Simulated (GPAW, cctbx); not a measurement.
## What do these deviations say about the bonding?

Rb2VAgCl6, Fm-3m (no. 225), a = 10.2616 Å, b = 10.2616 Å, c = 10.2616 Å, α = 90.00°, β = 90.00°, γ = 90.00°.

```
atom  mult.    x    y       z
 Ag1      4  1/2    0       0
 Rb1      8  1/4  3/4     3/4
  V1      4    0    0       0
 Cl1     24    0    0  0.7657
```

The start was made by putting kin elements into a known structure type; the compound need not exist, or be stable, in this form.

Absolute values of the static structure factors of the conventional cell from DFT (PBE, GPAW) against free spherical atoms, in electrons:

```csv
hkl,d (Å),free atoms,crystal
111,5.925,57.54,56.63
020,5.131,111.21,112.04
022,3.628,393.90,392.23
131,3.094,98.75,98.65
222,2.962,320.30,323.34
040,2.565,743.22,744.89
133,2.354,128.31,128.82
042,2.295,71.70,71.90
242,2.095,336.38,336.72
151,1.975,21.84,21.71
```

**Question.** Which way does charge move, and which reflections show it best?

Project each element's phase sum on the total phase. |F| rises if density moves to atoms that scatter in phase and falls if it moves to atoms that scatter against it; the rule is for low angles, since changes of shape take over beyond. Where all elements are in phase the terms compete, and the compactness of the donor's and the acceptor's density matters too.

| hkl | Ag in phase | Rb in phase | V in phase | Cl in phase | change (e) | (%) |
| --- | --- | --- | --- | --- | --- | --- |
| 111 | +4.0 | 0.0 | -4.0 | -2.4 | -0.91 | -1.6 |
| 020 | +4.0 | -8.0 | +4.0 | +8.2 | +0.83 | +0.7 |
| 022 | +4.0 | +8.0 | +4.0 | -7.7 | -1.67 | -0.4 |
| 131 | +4.0 | 0.0 | -4.0 | +0.8 | -0.10 | -0.1 |
| 222 | -4.0 | +8.0 | -4.0 | +23.5 | +3.04 | +0.9 |
| 040 | +4.0 | +8.0 | +4.0 | +23.4 | +1.67 | +0.2 |
| 133 | +4.0 | 0.0 | -4.0 | +3.9 | +0.52 | +0.4 |
| 042 | +4.0 | -8.0 | +4.0 | +7.5 | +0.21 | +0.3 |

Low-angle reflections that set elements apart and change by more than 0.05 e: 111, 020, 022, 131, 222, 133 and 042. The signs fit a gain of density on Cl and a loss on Ag, Rb and V. The best witness is 111, -1.6 %, where Cl enters with -2.4. The real-space density agrees: Voronoi charges Ag +0.31, Rb +0.22, V +0.18, Cl -0.16 e. The shortest bond, V–Cl, has Δρ = +0.06 e/Å³ at its midpoint, low for a shared bond; with the charge transfer this is a polar contact. Limits: a ferromagnetic start is the only order tried, and the real ground state may be antiferromagnetic or insulating; no Hubbard U on V.

Measured cost of the runs behind these results (Rb2VAgCl6), on shared hosts:

| program | run | level | atoms | k-mesh | cutoff | hardware | wall time |
| --- | --- | --- | --- | --- | --- | --- | --- |
| GPAW | relaxation | PBE, spin-polarised | 10 | 3×3×3 | 570 eV | 4 MPI ranks of Arm Neoverse V1 | 6.3 min |
| GPAW | SCF and density | PBE, spin-polarised | 10 | 3×3×3 | 450 eV | 4 MPI ranks of Arm Neoverse V1 | 35 s |
| cctbx | structure factors | – | – | – | – | 1 thread of Arm Neoverse V1 | 0.45 s |

Each time is that of one step. Some steps read the files of earlier runs, which need not all be listed here.

[Outputs are excerpts: Python notices, other lines and further rows are left out; steps that failed or that the build refused (PBEsol, TPSS) are not shown.]

[Logs are printed without paths, hosts, clocks, repeated set-up lines and the standing remarks that a program may print on its own settings, such as how far it seeks lower states.]
